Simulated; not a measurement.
# Stack of 1T-SnO2 under 2H-CrSe2, upper layer turned by 180° in a perpendicular field, part 3 of 4

Wanted: the out-of-plane response of the stack of 1T-SnO2 under 2H-CrSe2, upper layer turned by 180°. A positive field points along +c.

Plane-wave DFT, PBE-D3(BJ), built-in PAW.

So far. Step 7 (Single point, field 0.2 V/Å): The dipole is 0.111 e·Å, 0.0894 e·Å from its value without field, and the gap 0.297 eV. Step 8 (Atoms held, field 0.3 V/Å): The dipole is 0.156 e·Å, 0.134 e·Å from its value without field, and the gap 0.257 eV.

**9. Response, atoms held**

This step: plane-wave DFT, PBE-D3(BJ), built-in PAW; response to a field along the normal, atoms held.

The dipoles give the slope, and the difference of two potentials shows where the field is screened.

This step gave:

| Quantity | Value |
| --- | --- |
| equivalent conductor thickness p/(ε₀AE) | 9.069 Å |
| distance between the outer atoms | 8.054 Å |

The dipole of the cell by applied field:

| applied field (V/Å) | dipole of the cell (e·Å) |
| --- | --- |
| -0.050 | -5.6e-4 |
| 0.000 | 0.0216 |
| 0.050 | 0.0438 |
| 0.100 | 0.0661 |
| 0.200 | 0.111 |
| 0.300 | 0.156 |

Local field over the applied field, running mean. From the potentials at -0.05 and 0.05 V/Å; running mean over 2.5 Å. The local field over applied field by z:

z (Å), local field over applied field and a bar:
```
        5      0.999 ##############################
        6      0.991 ##############################
        7      0.915 ###########################
        8      0.658 ###################
        9      0.326 #########
       10      0.141 ###
       11      0.164 ####
       12      0.213 ######
       13      0.170 ####
       14      0.069 #
       15      0.030 
       16      0.035 
       17      0.122 ###
       18      0.417 ############
       19      0.757 ######################
       20      0.952 #############################
       21      0.994 ##############################
       22      0.999 ##############################
```

The induced electron density oscillates, so the rows of the table below give means over windows of 0.5 Å about each position, cut where the curve ends. Its maxima inside the range that stand out by 2 % of the span (Å: e/Å³ per V/Å): 8.40: 0.00353, 9.12: 0.00236, 10.42: 1.8e-5, 11.15: -3.3e-4, 12.88: 0.00129, 15.20: 2.2e-4, 15.92: 8.0e-4. Its minima: 8.83: 0.00112, 9.99: -2.5e-4, 10.86: -5.4e-4, 11.58: -0.00127, 14.76: -6.2e-4, 15.49: -5.0e-4, 18.09: -0.00356.

Electrons, planar mean, per unit field. Induced electron density against z; means over each step:

z (Å), induced electron density (e/Å³ per V/Å) and a bar from the least value:
```
      4.5    0.00000 ################
      5.0    0.00000 ################
      5.5    0.00001 ################
      6.0    0.00004 ################
      6.5    0.00013 ################
      7.0    0.00042 ##################
      7.5    0.00122 ######################
      8.0    0.00272 #############################
      8.5    0.00287 ##############################
      9.0    0.00179 #########################
      9.5    0.00089 ####################
     10.0   -0.00020 ###############
     10.5   -0.00013 ###############
     11.0   -0.00044 ##############
     11.5   -0.00103 ###########
     12.0   -0.00052 #############
     12.5    0.00073 ###################
     13.0    0.00117 ######################
     13.5    0.00072 ###################
     14.0    0.00056 ###################
     14.5   -0.00017 ###############
     15.0   -0.00014 ###############
     15.5   -0.00014 ###############
     16.0    0.00057 ###################
     16.5   -0.00035 ##############
     17.0   -0.00080 ############
     17.5   -0.00136 #########
     18.0   -0.00318 
     18.5   -0.00287 ##
     19.0   -0.00151 ########
     19.5   -0.00062 #############
     20.0   -0.00024 ###############
     20.5   -0.00009 ###############
     21.0   -0.00003 ################
     21.5   -0.00001 ################
     22.0    0.00000 ################
```

The smaller of the gaps on the path and on the k-mesh, counted as 0 under 0.03 eV. The gap by applied field:

| applied field (V/Å) | gap (eV) |
| --- | --- |
| -0.050 | 0.422 |
| 0.000 | 0.394 |
| 0.050 | 0.367 |
| 0.100 | 0.342 |
| 0.200 | 0.297 |
| 0.300 | 0.257 |

By hand: between -0.05 and 0.05 V/Å the dipole changes by 0.04440 e·Å, a slope of 0.4440 e·Å²/V. A perfect conductor of thickness t has p = ε₀AEt, so t = 180.95 × 0.4440 / 8.873 = 9.05 Å (e/ε₀ = 180.95 V·Å, A in Å²).

The induced dipole is that of a conductor 9.07 Å thick.

**10. Field on, atoms free, field 0.1 V/Å**

This step: plane-wave DFT, PBE-D3(BJ), built-in PAW.

Now the atoms may follow the field. A weak field makes forces of meV/Å to tens of meV/Å, so the force tolerance is set well below the usual one.

input.yaml

```yaml
crystal:
  lattice:
    - [3.2008712309, 0.0, 0.0]
    - [-1.6004356154, 2.7720358002, 0.0]
    - [0.0, 0.0, 26.0540749952]
  atoms:
    - { symbol: O, position: [0.6666666667, 0.3333333333, 0.345435407] }
    - { symbol: Sn, position: [0.0, 0.0, 0.3845408489] }
    - { symbol: O, position: [0.3333333333, 0.6666666667, 0.4238760581] }
    - { symbol: Se, position: [0.0, 0.0, 0.5346268536] }
    - { symbol: Cr, position: [0.3333333333, 0.6666666667, 0.5944418197] }
    - { symbol: Se, position: [0.0, 0.0, 0.654564593] }
kpoints:
  mp_grid: { grid: [12, 12, 1] }
hamiltonian:
  xc: pbe
  dispersion: d3bj
scf:
  occupations: { method: fermi_dirac, width: 0.05 }
  convergence: { dr2_threshold: 1.0e-10 }
efield:
  axis: 3
  dipole_correction: true
  ramp_position: 0.97
  ramp_width: 0.06
  amplitude: 0.1
relax:
  f_tol: 0.001
  max_steps: 60
output:
  write_potential: true
  write_density: true
  volumetric_format: npy
```

Command:

```sh
$ dft run input.yaml --threads 4 --pin off --max-ram 6144MiB --backend cpu --events-out ev --progress --plain --runs-dir out
```

Numbers of over 12 decimals in the logs are rounded to 6 here.

Output:

```text
[...]
Crystal: 6 atoms, lattice volume = 231.176 Å³
Basis set: ecut = 420 eV, 4575 PW (Γ), exchange–correlation on 48×48×360 points (8 copies of the dense FFT grid, shifted against one another)
Bands: 44, of which v1, the nominal top of the filled ones, is band 36 counted from 1 (35 counted from 0)
Symmetry: 6 space group operations
[...]
k-points: 19 of 144 (time reversal used)
[...]
SCF iter   1: F=—  HF=-21483.135411 eV  |F-HF|=—  |Δ(HF+E_count)|=         —  Δρ=1.18e-1  dr2=4.46e1  ethr=3.10e-3  p=0.050 e·Å  D=3.90e-2 V/Å  ΔV_dip=-1.02 eV  dr2_dipole=2.34e0  V_vac-E_F(+/−)=5.91/4.60 eV  ⟨swp⟩=10.2  Hψ=3997  notcnv=0  defer=4
[...]
SCF iter  16: F=-21477.342908 eV  HF=-21477.342908 eV  |F-HF|=1.16e-10  |Δ(HF+E_count)|=  5.46e-11  Δρ=1.16e-7  dr2=6.30e-11  ethr=1.00e-12  p=0.066 e·Å  D=5.18e-2 V/Å  ΔV_dip=-1.35 eV  dr2_dipole=9.20e-12  V_vac-E_F(+/−)=5.70/4.72 eV  ⟨swp⟩=8.7  Hψ=4528  notcnv=0
SCF 1 converged in 16 iterations: F = -21477.342908 eV  dr2 = 6.30e-11
[...]
relax step   1: F+E_penalty+E_count = -21477.34290846 eV  Δ(F+E_penalty+E_count) = +0.000e0 eV  max|allowed force component| = 5.458e-2 eV/Å  Δτ_max = 0.0000 Å  (16 SCF iters, accepted)
[...]
SCF iter  10: F=-21477.342976 eV  HF=-21477.342976 eV  |F-HF|=7.28e-12  |Δ(HF+E_count)|=  1.24e-10  Δρ=1.31e-7  dr2=2.91e-11  ethr=1.00e-12  p=0.068 e·Å  D=5.29e-2 V/Å  ΔV_dip=-1.38 eV  dr2_dipole=1.46e-13  V_vac-E_F(+/−)=5.70/4.75 eV  ⟨swp⟩=8.6  Hψ=4447  notcnv=0
SCF 2 converged in 10 iterations: F = -21477.342976 eV  dr2 = 2.91e-11
relax step   2: F+E_penalty+E_count = -21477.34297635 eV  Δ(F+E_penalty+E_count) = -6.789e-5 eV  max|allowed force component| = 2.720e-3 eV/Å  Δτ_max = 0.0016 Å  (10 SCF iters, accepted)
SCF iter   1: F=—  HF=-21477.343034 eV  |F-HF|=—  |Δ(HF+E_count)|=         —  Δρ=1.46e-5  dr2=4.71e-7  ethr=2.30e-8  p=0.068 e·Å  D=5.29e-2 V/Å  ΔV_dip=-1.38 eV  dr2_dipole=1.07e-8  V_vac-E_F(+/−)=5.70/4.75 eV  ⟨swp⟩=2.0  Hψ=1392  notcnv=0  defer=35
[...]
SCF iter   8: F=-21477.342977 eV  HF=-21477.342977 eV  |F-HF|=1.46e-11  |Δ(HF+E_count)|=  3.64e-11  Δρ=6.68e-8  dr2=7.59e-12  ethr=1.00e-12  p=0.067 e·Å  D=5.28e-2 V/Å  ΔV_dip=-1.38 eV  dr2_dipole=5.41e-15  V_vac-E_F(+/−)=5.70/4.75 eV  ⟨swp⟩=8.2  Hψ=4252  notcnv=0
SCF 3 converged in 8 iterations: F = -21477.342977 eV  dr2 = 7.59e-12
relax step   3: F+E_penalty+E_count = -21477.34297659 eV  Δ(F+E_penalty+E_count) = -2.404e-7 eV  max|allowed force component| = 1.585e-4 eV/Å  Δτ_max = 0.0002 Å  (8 SCF iters, accepted)
[...]
the band table was solved once a step of the walk had ended and its energy, with any forces and stress, was formed, with the checks that follow a solve (4595 applications of the Hamiltonian). They found nothing against the state; the energy, forces and stress were not computed again (output.eigenvalues in the input reference)
[...]
SCF converged after 8 iterations
Free energy (F): -21477.342977 eV
[...]
Internal energy: -21477.342545 eV  (E = F + TS)
E sigma→0 (E₀):  -21477.342761 eV
Entropy (-TS):   -0.000431 eV (-0.072 meV/atom)
Fermi energy:    1.498387 eV
Dipole field:    D = 0.052830 V/Å  (p = 0.067493 e·Å, saw-weighted, corrected)
Work function:   not extracted (applied field tilts the vacuum); planar V_es + V_field profile in the machine report
[...]
--- Forces (eV/Å), atoms counted from 1 ---
  atom   1  O      0.00000000     0.00000000     0.00003533
  atom   2  Sn     0.00000000     0.00000000    -0.00001464
  atom   3  O     -0.00000000    -0.00000000    -0.00006999
  atom   4  Se    -0.00000000     0.00000000     0.00015881
  atom   5  Cr     0.00000000     0.00000000    -0.00004263
  atom   6  Se    -0.00000000    -0.00000000    -0.00006499
  max |Σ_I F_I| component: 1.89e-6 eV/Å
--- Band table (eV; the first three rows and the last of 19) ---
  k-point 0: bands = [... 32 lower, -0.3735, 0.4037, 0.4037, 0.9930, 1.6423, 4.1578, 4.1578, 4.2987, ... 4 higher]
  k-point 1: bands = [... 32 lower, -0.3176, 0.2838, 0.4160, 1.0571, 1.8494, 3.7452, 3.8389, 4.1099, ... 4 higher]
  k-point 2: bands = [... 32 lower, -0.1611, -0.0150, 0.3144, 0.9992, 2.4371, 3.0877, 3.2563, 3.6577, ... 4 higher]
  k-point 18: bands = [... 32 lower, -1.6489, -1.6136, -0.3379, 1.2937, 2.0578, 3.0496, 3.1474, 4.5424, ... 4 higher]
--- Relaxed structure (3 steps of the walk, 3 accepted, 0 SCFs on fresh bases) ---
  F+E_penalty+E_count = -21477.34297659 eV   max|allowed force component| = 1.585e-4 eV/Å
  atoms:
    - { symbol: O, position: [0.666667, 0.333333, 0.345384] }
[...]
- { symbol: O, position: [0.333333, 0.666667, 0.423866] }
[...]
- { symbol: Cr, position: [0.333333, 0.666667, 0.594428] }
[...]
```

The job ended after 19 s (4 threads of Intel Xeon Platinum 8488C (Sapphire Rapids), shared host; peak memory 0.68 GiB).

No atom moved by 0.005 Å in the relaxation.

This step gave:

- energy at zero smearing: -21477.3428 eV
- dipole along the normal: 0.06749 e·Å

The relaxation took 3 steps and lowered the energy by 6.8e-5 eV; the largest force on the free atoms ends at 1.6e-4 eV/Å.

The dipole is 0.0675 e·Å, 0.0459 e·Å from its value without field, and the gap on the mesh 0.349 eV.

**11. Field on, atoms free, field -0.1 V/Å**

The opposite sign, again from the field-free geometry; the difference of the two cancels what relaxes without a field.

input.yaml: that of step 10 with these lines changed.

```diff
@@ -25,3 +25,3 @@
   ramp_width: 0.06
-  amplitude: 0.1
+  amplitude: -0.1
 relax:
```

Output:

```text
[...]
Crystal: 6 atoms, lattice volume = 231.176 Å³
Basis set: ecut = 420 eV, 4575 PW (Γ), exchange–correlation on 48×48×360 points (8 copies of the dense FFT grid, shifted against one another)
Bands: 44, of which v1, the nominal top of the filled ones, is band 36 counted from 1 (35 counted from 0)
Symmetry: 6 space group operations
[...]
--- Relaxed structure (5 steps of the walk, 3 accepted, 0 SCFs on fresh bases) ---
  F+E_penalty+E_count = -21477.33864409 eV   max|allowed force component| = 1.750e-4 eV/Å
  atoms:
    - { symbol: O, position: [0.666667, 0.333333, 0.345449] }
    - { symbol: Sn, position: [-1.2335811384544708e-17, -2.77308242783146e-17, 0.384459] }
    - { symbol: O, position: [0.333333, 0.666667, 0.423868] }
[...]
- { symbol: Cr, position: [0.333333, 0.666667, 0.594484] }
[...]
[key lines of the parts left out:]
SCF converged after 8 iterations
Free energy (F): -21477.338644 eV
Fermi energy:    1.459639 eV
Dipole field:    D = -0.018823 V/Å  (p = -0.024047 e·Å, saw-weighted, corrected)
```

Elapsed: 35 s, on 4 threads; peak memory 0.71 GiB; 1.7 min of CPU time.

No atom moved by 0.005 Å in the relaxation.

Numbers from this step:

```
energy at zero smearing : -21477.3385 eV
dipole along the normal : -0.02405 e·Å
```

The relaxation took 5 steps and lowered the energy by 6.9e-5 eV; the largest force on the free atoms ends at 1.7e-4 eV/Å.

The dipole is -0.0240 e·Å, -0.0456 e·Å from its value without field, and the gap on the mesh 0.443 eV.

**12. Response, atoms relaxed**

This step: plane-wave DFT, PBE-D3(BJ), built-in PAW; response to a field along the normal, atoms relaxed.

The same analysis on the two relaxed runs holds the ionic part too; their mesh is coarser, so small differences from the held value can come from that.

Numbers from this step:

```
equivalent conductor thickness p/(ε₀AE) : 9.334 Å
```

Dipole of the cell against applied field:

| applied field (V/Å) | dipole of the cell (e·Å) |
| --- | --- |
| -0.1000 | -0.0240 |
| 0.1000 | 0.0675 |

Local field over the applied field, running mean. From the potentials at -0.1 and 0.1 V/Å; running mean over 2.5 Å. Table of local field over applied field by z:

| z (Å) | local field over applied field |
| --- | --- |
| 4.5 | 1.000 |
| 5.0 | 0.999 |
| 5.5 | 0.997 |
| 6.0 | 0.991 |
| 6.5 | 0.971 |
| 7.0 | 0.903 |
| 7.5 | 0.802 |
| 8.0 | 0.728 |
| 8.5 | 0.398 |
| 9.0 | 0.288 |
| 9.5 | 0.0466 |
| 10.0 | -0.0208 |
| 10.5 | -0.0709 |
| 11.0 | 0.137 |
| 11.5 | 0.126 |
| 12.0 | 0.275 |
| 12.5 | 0.259 |
| 13.0 | 0.183 |
| 13.5 | 0.0805 |
| 14.0 | 0.0489 |
| 14.5 | 0.0666 |
| 15.0 | 0.0686 |
| 15.5 | 0.0414 |
| 16.0 | 0.0823 |
| 16.5 | 0.0863 |
| 17.0 | 0.0993 |
| 17.5 | 0.208 |
| 18.0 | 0.406 |
| 18.5 | 0.587 |
| 19.0 | 0.749 |
| 19.5 | 0.880 |
| 20.0 | 0.951 |
| 20.5 | 0.982 |
| 21.0 | 0.993 |
| 21.5 | 0.998 |
| 22.0 | 0.999 |

Electrons, planar mean, per unit field. The induced electron density by z:

| z (Å) | induced electron density (e/Å³ per V/Å) |
| --- | --- |
| 5.0 | 2.5e-6 |
| 5.5 | 9.7e-6 |
| 6.0 | 3.4e-5 |
| 6.5 | 1.2e-4 |
| 7.0 | 3.9e-4 |
| 7.5 | 0.00121 |
| 8.0 | 0.00367 |
| 8.5 | 0.0104 |
| 9.0 | -0.00341 |
| 9.5 | -0.0389 |
| 10.0 | -0.00562 |
| 10.5 | 0.0335 |
| 11.0 | 0.00514 |
| 11.5 | 1.0e-4 |
| 12.0 | -1.1e-4 |
| 12.5 | 0.00103 |
| 13.0 | 0.00151 |
| 13.5 | 8.5e-4 |
| 14.0 | 0.00124 |
| 14.5 | 0.00199 |
| 15.0 | 0.0166 |
| 15.5 | -0.00159 |
| 16.0 | -0.0144 |
| 16.5 | -3.0e-4 |
| 17.0 | 4.6e-4 |
| 17.5 | -0.00470 |
| 18.0 | -0.00392 |
| 18.5 | -0.00308 |
| 19.0 | -0.00150 |
| 19.5 | -6.2e-4 |
| 20.0 | -2.3e-4 |
| 20.5 | -8.5e-5 |
| 21.0 | -2.9e-5 |
| 21.5 | -9.6e-6 |
| 22.0 | -2.7e-6 |

The induced dipole is that of a conductor 9.33 Å thick.

(Part 3 of 4 ends here.)

[Logs are printed without paths, hosts, clocks, repeated set-up lines and the standing remarks that a program may print on its own settings, such as how far it seeks lower states.]

[Hosts, paths, dates, database ids (printed as entryN), source tags and the programs' standing remarks are cut or masked in the printed files.]

[Maps of the electrostatic potential energy from the program leave out the sawtooth potential of an applied field or a dipole correction, so their vacuum need not be flat; planar profiles and work functions include it.]
